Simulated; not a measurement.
# A thicker film of CaF2 (111) from four thinner ones

In a field along its normal an insulating film takes a dipole p. Written as a length, p/(ε₀AE), it should grow by 1 − 1/ε for each ångström added.

**Method.** Plane waves with PAW datasets (the program's set soft_2), PBEsol; fluorite films relaxed at a bulk in-plane lattice constant near the measured one, then held in weak fields of both signs with a dipole correction (A is the cell's area, E the outer field).

```tsv
run	distance between the outer atoms (Å)	p/(ε₀AE) (Å)
2 units	4.640	3.712
3 units	7.751	5.480
4 units	10.858	7.250
5 units	13.966	9.019
6 units	17.073	?
```

Q: Estimate the withheld value from the rows shown.

A least-squares line through the 4 rows shown has slope 0.5691 and intercept 1.0705; no row lies more than 0.002 Å off it. That slope means ε = 1/(1 − 0.5691) = 2.32. At 17.073 it gives 0.5691 × 17.073 + 1.0705 = 10.787 Å, beyond the rows fitted. Rounding and scatter of the rows alone allow about ±0.003 Å there.

The run itself gives 10.789 Å: a miss of +0.002 Å, or 0.0 % of the value. The length is met to within 1 %, though ε is more sensitive than the length: the two thickest films give ε = 2.32.

**Limits.** This is the electronic response alone. A unit is one step of the cut along the normal (a plane, a pair of planes or a cell), and the layers relax along it, away from their bulk spacing where the functional's lattice constant differs from the one held.

Measured cost of this study's runs, whether or not they are used above (PBEsol, CaF2, k-mesh 12×12×1, cutoff 420 eV), all on 4 threads of Arm Neoverse V1, shared host:

| run | atoms | runs | wall time |
| --- | --- | --- | --- |
| relaxation of atoms | 6 | 3 | 13 to 15 s each |
| SCF | 6 | 3 | 5.2 to 6 s each |
| relaxation of atoms | 9 | 1 | 27 s |
| SCF | 9 | 3 | 9.7 to 12 s each |
| relaxation of atoms | 12 | 3 | 41 to 50 s each |
| SCF | 12 | 3 | 18 to 20 s each |
| relaxation of atoms | 15 | 3 | 62 to 71 s each |
| SCF | 15 | 3 | 25 to 29 s each |
| relaxation of atoms | 18 | 1 | 1.7 min |
| SCF and DOS | 18 | 1 | 37 s |
| SCF | 18 | 2 | 40 s each |

[Logs are printed without paths, hosts, clocks, repeated set-up lines and the standing remarks that a program may print on its own settings, such as how far it seeks lower states.]
